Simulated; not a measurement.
Entries from a set of simulations; values are calculated unless marked as measured.

**SrMnSiH, from a guessed structure to a relaxed one**

The structure is trigonal, space group P3m1 (No. 156). Conventional cell: a = 4.227 Å, b = 4.227 Å, c = 4.833 Å, α = 90.00°, β = 90.00°, γ = 120.00°. Sr has 3 H at 2.51 Å and 3 Si at 3.34 Å and 3 Mn at 3.36 Å nearest. Mn has 1 H at 1.70 Å and 3 Si at 2.45 Å nearest. Nearest to Si lie 3 Mn at 2.45 Å and 3 H at 3.12 Å and 3 Sr at 3.34 Å. Nearest to H lie 1 Mn at 1.70 Å and 3 Sr at 2.51 Å. Farther neighbours are not listed.

```
Sr Mn Si H
1.0
     4.22703    0.00000    0.00000
    -2.11352    3.66072    0.00000
     0.00000    0.00000    4.83274
Sr Mn Si H
1 1 1 1
Direct
  0.00000 0.00000 0.99806
  0.66667 0.33333 0.47449
  0.33333 0.66667 0.52475
  0.66667 0.33333 0.12329
```

```
method               : DFT, PBE, plane-wave PAW, files of the set soft_1, scalar-relativistic, ferromagnetic start, cell and ions relaxed at zero pressure; PAW set soft_1 (and 1 further level or step)
program              : unnamed code
settings of one run  : cutoff 420 eV, 8×8×6 k-mesh, Fermi-Dirac occupations, smearing width 0.05 eV, collinear spin, PAW set soft 1, starting moments 0 4 0 0 μB
cost                 : 2 runs, 31 s in all on 4 threads of INTEL XEON PLATINUM 8581C at 2.10GHz (Emerald Rapids), shared host (the runs of this entry)
notes                : The run is spin-polarised, with a total moment of 3.63 μB a cell (absolute 4.05). Bands cross the Fermi level, so it is a metal or semimetal at this level.
space group, relaxed : P3m1
conventional cell    : a = 4.227, b = 4.227, c = 4.833 Å; α = 90.0°, β = 90.0°, γ = 120.0°
volume per atom      : 18.70 Å³ (guess 18.47)
total moment         : 3.63 μB in the cell of 4 atoms
```

SrMnSiH relaxes to P3m1 with a = 4.227, b = 4.227 and c = 4.833 Å. The guessed volume was near the relaxed one.

[Logs are printed without paths, hosts, clocks, repeated set-up lines and the standing remarks that a program may print on its own settings, such as how far it seeks lower states.]

[Hosts, paths, dates, database ids (printed as entryN), source tags and the programs' standing remarks are cut or masked in the printed files.]
